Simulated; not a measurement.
# Phonon-limited resistivity of Lu (P6_3/mmc), part 2 of 3

How good a conductor is Lu (P6_3/mmc) when only phonons scatter, and how much computing does the answer need?

DFT PBE, scalar-relativistic, plane waves, PAW.

So far. Step 2 (Relaxing cell and atoms): The largest force is now zero by symmetry and the largest stress component 0.0085 GPa. Step 3 (Relaxing tightly for phonons): The largest force is now zero by symmetry and the largest stress component 0.0071 GPa, small enough for phonons. The relaxed cell has a = 3.505, c = 5.463 Å (conventional setting).

**4. Coupling and resistivity: q 3×3×3, k 12×12×6, scattering 18×18×12**

Phonons, couplings and the Boltzmann equation in one run.

Contents of input.yaml:

```yaml
crystal:
  lattice:
    - [3.5047599188, 0.0, 0.0]
    - [-1.7523799594, 3.0352111238, 0.0]
    - [0.0, 0.0, 5.4630292792]
  atoms:
    - { symbol: Lu, position: [0.3333333333, 0.6666666667, 0.25] }
    - { symbol: Lu, position: [0.6666666667, 0.3333333333, 0.75] }
kpoints:
  mp_grid: { grid: [12, 12, 6] }
hamiltonian:
  xc: pbe
scf:
  occupations: { method: methfessel_paxton, width: 0.2 }
output:
  eigenvalues: true
phonons:
  method: dfpt
  qmesh: [3, 3, 3]
  temperatures: { t_max: 1000, t_step: 50 }
  qpath:
    path:
      - [[0.0, 0.0, 0.0], [0.5, 0.0, 0.0], [0.33333333, 0.33333333, 0.0], [0.0, 0.0, 0.0], [0.0, 0.0, 0.5], [0.5, 0.0, 0.5], [0.33333333, 0.33333333, 0.5], [0.0, 0.0, 0.5]]
      - [[0.5, 0.0, 0.5], [0.5, 0.0, 0.0]]
    npoints: 6
  electrical_resistivity:
    mesh: [18, 18, 12]
    temperatures: [20.0, 50.0, 80.0, 100.0, 150.0, 200.0, 273.0, 300.0, 400.0, 500.0, 600.0, 800.0]
  superconductivity: { mesh: [18, 18, 12] }
```

The run is started by

```
dft run input.yaml --threads 16 --pin off --max-ram 122880MiB --backend cuda --events-out ev --progress --plain --runs-dir out
```

Numbers of over 12 decimals in the logs are rounded to 6 here.

The log of the run:

```text
[...]
Crystal: 2 atoms, lattice volume = 58.114 Å³
Basis set: ecut = 420 eV, 1105 PW (Γ), exchange–correlation on 48×48×80 points (8 copies of the dense FFT grid, shifted against one another)
Bands: 31, of which v1, the nominal top of the filled ones, is band 25 counted from 1 (24 counted from 0)
Symmetry: 24 space group operations
k-points: 76 of 864
[...]
SCF iter   1: F=—  HF=-29464.852730 eV  |F-HF|=—  |Δ(HF+E_count)|=         —  Δρ=2.07e-3  dr2=1.84e-3  ethr=1.77e-3  ⟨swp⟩=5.2  Hψ=11298  notcnv=0
[...]
SCF iter   2: F=—  HF=-29464.850872 eV  |F-HF|=—  |Δ(HF+E_count)|=   1.86e-3  S|Δr|=    0.00e0  Δρ=1.13e-3  dr2=5.79e-4  ethr=3.68e-6  ⟨swp⟩=3.6  Hψ=6911  notcnv=0  defer=2
[...]
SCF iter  10: F=-29464.850441 eV  HF=-29464.850441 eV  |F-HF|=7.28e-12  |Δ(HF+E_count)|=  4.00e-11  S|Δr|=    0.00e0  Δρ=6.38e-8  dr2=2.36e-12  ethr=1.00e-12  ⟨swp⟩=12.5  Hψ=19841  notcnv=0
SCF 1 converged in 10 iterations: F = -29464.850441 eV  dr2 = 2.36e-12
[...]
NSCF: frozen V_eff on 76 k-points, pencils in batches of 32, up to order 124
[...]
NSCF: frozen V_eff on 76 k-points
[...]
DFPT response loops at q = (0, 0, 0) (fractional): preconditioner auto → Kerker (q_TF=auto, 2.661 Å⁻¹) (partly filled bands, converged f_vac=0.000); β = 1.00, the filter's whole step (`scf.mixing.beta` (0.50) is not read by the response loops under this deck's `scf.mixing.preconditioner`; to damp them name `kerker` or `kerker_dos`, under which they read `scf.mixing.beta`, and type it under 1.00, their step now; both keys bind the ground state too); Anderson in place of MSR1; while a model of the screening serves, it and β = 1 on shorter waves in the place of filter and β
[...]
SCF iter   1: F=—  HF=-29464.852730 eV  |F-HF|=—  |Δ(HF+E_count)|=         —  Δρ=2.07e-3  dr2=1.84e-3  ethr=1.77e-3  ⟨swp⟩=5.2  Hψ=11298  notcnv=0
[...]
SCF iter   3: F=—  HF=-29464.850567 eV  |F-HF|=—  |Δ(HF+E_count)|=   3.06e-4  S|Δr|=    0.00e0  Δρ=9.57e-4  dr2=5.01e-4  ethr=1.16e-6  ⟨swp⟩=3.0  Hψ=5463  notcnv=0  defer=2
[...]
SCF 2 converged in 10 iterations: F = -29464.850441 eV  dr2 = 2.36e-12
[...]
SCF converged after 10 iterations
[...]
Hall coefficient in a weak field at 50 K (a third of the trace): -2.871e-11 m³/C (as a tensor it moves by 41.1 % between the two finest meshes); by each state's relaxation time: -3.750e-11 m³/C; by a constant relaxation time: -3.735e-11 m³/C
  mean free path at 80 K (of a tensor a third of its trace): 12.0 nm by what each carries, 10.8 by the Fermi surface alone
[...]
the resistivity times a path that all electrons share, by the Fermi surface of the deck's mesh alone (a third of the trace): 1.172e-15 Ω·m²
  not converged in the mesh (λ; λ_tr; the resistivity at 20 K by 6.71 %; the resistivity at 50 K by 9.67 %; the resistivity at 80 K by 10.42 %; the resistivity at 100 K by 10.65 %; the resistivity at 150 K by 11.16 %; the resistivity at 200 K by 11.69 %; the resistivity at 273 K by 12.45 %; the resistivity at 300 K by 12.71 %; the resistivity at 400 K by 13.50 %; the resistivity at 500 K by 14.01 %; the resistivity a [...]
  vibrations of 27 cells: unjudged by the run; compare a larger repeat
  the changes of the potential over all sites missed a rigid shift's by 0.00 % (the site terms' by 0.00 %)
  at the force constants' own smearing the fine mesh and the k-points of their solves give squared frequencies that differ by 2.2 % of the larger at the most, at (0, 0.3333, 0)
--- Superconductivity: potentials and phonons of a 3×3×3 supercell ---
           mesh         λ    ħω_log (meV)  μ* declared at (meV)
       18×18×12    0.5310           8.708                9.413
          9×9×6    0.5082           8.741                9.424
  λ by the species' shares of the modes' patterns: Lu 0.5310
  with the Fermi level up to 15.1 meV (the hardest mode) off, states and modes as they are: density of states 1.6540 to 1.6942 /eV of one spin and cell, λ 0.5219 to 0.5408
  transition temperature on the deck's mesh (K), isotropic and anisotropic, restricted to the Fermi surface (FSR) and over the full bandwidth (FBW), and the last with the density of states resolved in a narrower window:
        μ*   McMillan   Allen–Dynes      iso. FSR      iso. FBW    aniso. FSR    aniso. FBW  narrow window
      0.08      1.981         2.030         1.928         1.929         2.064         2.064          2.064
      0.10      1.542         1.577         1.463         1.464         1.593         1.593          1.593
      0.12      1.159         1.182         1.071         1.071         1.192         1.192          1.192
      0.13      0.988         1.008         0.901         0.902         1.017         1.017          1.017
      0.14      0.833         0.848         0.750         0.750         0.860         0.860          0.860
      0.16      0.566         0.576         0.498         0.498         0.595         0.595          0.595
      0.20      0.208         0.211         0.177         0.177         0.242         0.243          0.242
  isotope coefficients −∂ln Tc/∂ln M under μ* = 0.13, the force constants as they are, of the isotropic transitions restricted to the Fermi surface and over the full bandwidth: Lu 0.350 and 0.350
  gaps at the Fermi level over the full bandwidth under μ* = 0.1, 0.398 K: 0.168 to 0.328 meV
[...]
not converged in the mesh (λ, the transition temperature): between neighbouring meshes, the two finest first, λ moves by 4.29 % and the anisotropic transition temperature over the full bandwidth at μ* = 0.13 by 15.60 %; converged means that the two finest part by at most 2.00 % and 5.00 %
  vibrations of 27 cells: unjudged by the run; compare a larger repeat
[...]
```

Wall time 53 s (1 × NVIDIA GB200 with 16 threads of Arm Neoverse V2, shared host); peak memory 4.7 GiB.

Numbers from this step:

```yaml
zero_point_energy: 0.02975 eV/cell
share_of_imaginary_modes_in_the_plain_interpolation_between_solved_wavevectors: 0
highest_frequency_solved_or_plainly_interpolated: 121 cm⁻¹
debye_temperature_second_moment: 154 K
resistivity_at_300_k: 47.67 μΩ cm, mean of the axes
coupling_constant_lambda: 0.531
density_of_states_at_the_fermi_level: 1.671 states/eV a spin and cell
log_mean_phonon_energy_omega_log: 8.708 meV
transport_coupling_constant_lambda_tr: 0.5989, 0.5989, 0.5894 (xx, yy, zz)
drude_plasma_energy: 3.449, 3.449, 5.106 eV (xx, yy, zz)
resistivity_times_mean_free_path: 14.51, 14.51, 6.141 × 10⁻¹⁶ Ω m² (xx, yy, zz)
second_moment_phonon_energy_omega: 9.413 meV
coupling_lambda_by_branch: 0.141, 0.111, 0.0802, 0.0795, 0.0737, 0.0454 (branches by rank of frequency)
```

Phonon-limited, linearised Boltzmann equation on a 18x18x12 mesh. Resistivity against temperature; values in μΩ cm:

```
temperature (K)  along x  along z
             20    0.428    0.196
             50     6.23     2.84
             80     13.2     5.92
            100     17.6     7.86
            150     28.1     12.5
            200     38.3     17.1
            273     53.0     23.7
            300     58.4     26.1
            400     78.5     35.4
            500     98.7       45
            600      119     54.8
            800      159     75.2
```

By its own test the run is not converged in the mesh. λ = 0.531 and 47.7 μΩ cm at 300 K. The run's own test puts 13 % between its two finest meshes on the component of the resistivity at 300 K that moves most, so it is not converged.

**5. Electron–phonon run: q 3×3×3, k 18×18×9, scattering 24×24×16**

The next rung changes the k mesh of the density and its response; the scattering mesh, which samples the Fermi surface.

Edit input.yaml of step 4 so:

```diff
@@ -9,3 +9,3 @@
 kpoints:
-  mp_grid: { grid: [12, 12, 6] }
+  mp_grid: { grid: [18, 18, 9] }
 hamiltonian:
@@ -26,4 +26,4 @@
   electrical_resistivity:
-    mesh: [18, 18, 12]
+    mesh: [24, 24, 16]
     temperatures: [20.0, 50.0, 80.0, 100.0, 150.0, 200.0, 273.0, 300.0, 400.0, 500.0, 600.0, 800.0]
-  superconductivity: { mesh: [18, 18, 12] }
+  superconductivity: { mesh: [24, 24, 16] }
```

The log of the run:

```text
[...]
Crystal: 2 atoms, lattice volume = 58.114 Å³
Basis set: ecut = 420 eV, 1105 PW (Γ), exchange–correlation on 48×48×80 points (8 copies of the dense FFT grid, shifted against one another)
Bands: 31, of which v1, the nominal top of the filled ones, is band 25 counted from 1 (24 counted from 0)
Symmetry: 24 space group operations
k-points: 185 of 2916
[...]
0.20      0.202         0.205         0.172         0.172         0.235         0.236          0.236
[...]
converged in the mesh: between neighbouring meshes, the two finest first, λ moves by 0.56 % and 6.79 % and the anisotropic transition temperature over the full bandwidth at μ* = 0.13 by 1.65 % and 25.04 %; converged means that the two finest part by at most 2.00 % and 5.00 %
  vibrations of 27 cells: unjudged by the run; compare a larger repeat
[...]
[key lines of the parts left out:]
SCF converged after 10 iterations
```

Run time: 94 s. Hardware: 1 × NVIDIA GB200 with 16 threads; peak memory 6.2 GiB.

Numbers from this step:

- highest frequency, solved or plainly interpolated: 121.8 cm⁻¹
- resistivity at 300 K: 47.22 μΩ cm, mean of the axes
- coupling constant λ: 0.5291
- density of states at the Fermi level: 1.67 states/eV a spin and cell
- log mean phonon energy ħω_log: 8.711 meV
- transport coupling constant λ_tr: 0.596, 0.596, 0.5863 (xx, yy, zz)
- Drude plasma energy: 3.453, 3.453, 5.103 eV (xx, yy, zz)
- resistivity times mean free path: 14.48, 14.48, 6.147 × 10⁻¹⁶ Ω m² (xx, yy, zz)
- second-moment phonon energy ħω₂: 9.416 meV
- coupling λ by branch: 0.14, 0.11, 0.08, 0.0796, 0.0737, 0.0453 (branches by rank of frequency)

The Eliashberg function α²F has structure finer than the step of the table below, so its rows give means over 0.5 meV, whole bins alone (the curve runs from 0.059 to 15.0 meV). Peaks (meV: height): α²F 6.78: 0.500, 10.79: 0.338, 12.44: 0.617; α²F tr 6.78: 0.629, 10.79: 0.394, 12.44: 0.802.

Eliashberg function α²F against phonon energy; means over each step:

```
phonon energy (meV)      α²F   α²F tr
                0.5   1.0e-5        0
                1.0   3.3e-4   3.8e-5
                1.5  0.00117   1.9e-4
                2.0  0.00220   5.7e-4
                2.5  0.00374  0.00132
                3.0  0.00646  0.00290
                3.5   0.0106  0.00548
                4.0   0.0159  0.00900
                4.5   0.0226   0.0141
                5.0   0.0315   0.0216
                5.5   0.0452   0.0339
                6.0   0.0695   0.0581
                6.5    0.195    0.219
                7.0    0.453    0.570
                7.5    0.381    0.460
                8.0    0.292    0.351
                8.5    0.278    0.299
                9.0    0.262    0.250
                9.5    0.293    0.310
               10.0    0.312    0.357
               10.5    0.316    0.378
               11.0    0.300    0.343
               11.5    0.278    0.321
               12.0    0.273    0.318
               12.5    0.481    0.607
               13.0    0.274    0.331
               13.5    0.132    0.153
               14.0   0.0454   0.0447
               14.5   0.0253   0.0235
```

By its own test the run is not converged in the mesh. λ = 0.529 and 47.2 μΩ cm at 300 K, against 0.531 and 47.7 in the run with q 3×3×3, k 12×12×6, scattering 18×18×12 (-0.4 % and -0.9 %).

**6. Resistivity: q 6×6×3, k 18×18×9, scattering 36×36×20**

The next rung changes the q mesh, which sets the reach of the force constants and couplings; the scattering mesh, which samples the Fermi surface.

Edit input.yaml of step 5 so:

```diff
@@ -18,3 +18,3 @@
   method: dfpt
-  qmesh: [3, 3, 3]
+  qmesh: [6, 6, 3]
   temperatures: { t_max: 1000, t_step: 50 }
@@ -26,4 +26,4 @@
   electrical_resistivity:
-    mesh: [24, 24, 16]
+    mesh: [36, 36, 20]
     temperatures: [20.0, 50.0, 80.0, 100.0, 150.0, 200.0, 273.0, 300.0, 400.0, 500.0, 600.0, 800.0]
-  superconductivity: { mesh: [24, 24, 16] }
+  superconductivity: { mesh: [36, 36, 20] }
```

The log of the run:

```text
[...]
Crystal: 2 atoms, lattice volume = 58.114 Å³
Basis set: ecut = 420 eV, 1105 PW (Γ), exchange–correlation on 48×48×80 points (8 copies of the dense FFT grid, shifted against one another)
Bands: 31, of which v1, the nominal top of the filled ones, is band 25 counted from 1 (24 counted from 0)
Symmetry: 24 space group operations
k-points: 185 of 2916
[...]
0.12      1.085         1.107         1.001         1.001         1.125         1.124          1.124
      0.13      0.920         0.938         0.838         0.838         0.957         0.956          0.956
      0.14      0.771         0.785         0.693         0.693         0.805         0.805          0.805
      0.16      0.517         0.526         0.454         0.454         0.551         0.551          0.551
      0.20      0.182         0.184         0.154         0.155         0.219         0.219          0.219
[...]
vibrations of 108 cells: unjudged by the run; compare a larger repeat
[...]
[key lines of the parts left out:]
SCF converged after 10 iterations
```

Run time: 5.3 min. Hardware: 1 × NVIDIA GB200 with 16 threads; peak memory 24 GiB; 52 min of CPU time.

Numbers from this step:

```yaml
zero_point_energy: 0.02970 eV/cell
debye_temperature_second_moment: 153 K
resistivity_at_300_k: 46.42 μΩ cm, mean of the axes
coupling_constant_lambda: 0.5227
density_of_states_at_the_fermi_level: 1.663 states/eV a spin and cell
log_mean_phonon_energy_omega_log: 8.716 meV
transport_coupling_constant_lambda_tr: 0.5866, 0.5866, 0.5819 (xx, yy, zz)
drude_plasma_energy: 3.46, 3.46, 5.154 eV (xx, yy, zz)
resistivity_times_mean_free_path: 14.47, 14.47, 6.093 × 10⁻¹⁶ Ω m² (xx, yy, zz)
second_moment_phonon_energy_omega: 9.418 meV
coupling_lambda_by_branch: 0.137, 0.112, 0.0795, 0.0783, 0.0715, 0.0448 (branches by rank of frequency)
```

By its own test the run is not converged in the mesh. λ = 0.523 and 46.4 μΩ cm at 300 K, against 0.529 and 47.2 in the run with q 3×3×3, k 18×18×9, scattering 24×24×16 (-1.2 % and -1.7 %).

**7. The ladder**

Times are for 1 × NVIDIA GB200 with 16 threads of Arm Neoverse V2, shared host. Results by setting:

```
no.                                      run  resistivity at 300 K (μΩ cm, mean of the axes)  coupling constant λ  log mean phonon energy ħω_log (meV)     time  memory (GiB)
  1  q 3×3×3, k 12×12×6, scattering 18×18×12                                           47.67                0.531                                8.708     53 s           4.7
  2  q 3×3×3, k 18×18×9, scattering 24×24×16                                           47.22               0.5291                                8.711     94 s           6.2
  3  q 6×6×3, k 18×18×9, scattering 36×36×20                                           46.42               0.5227                                8.716  5.3 min            24
```

(Part 2 of 3 ends here.)

[Logs are printed without paths, hosts, clocks, repeated set-up lines and the standing remarks that a program may print on its own settings, such as how far it seeks lower states.]

[Hosts, paths, dates, database ids (printed as entryN), source tags and the programs' standing remarks are cut or masked in the printed files.]
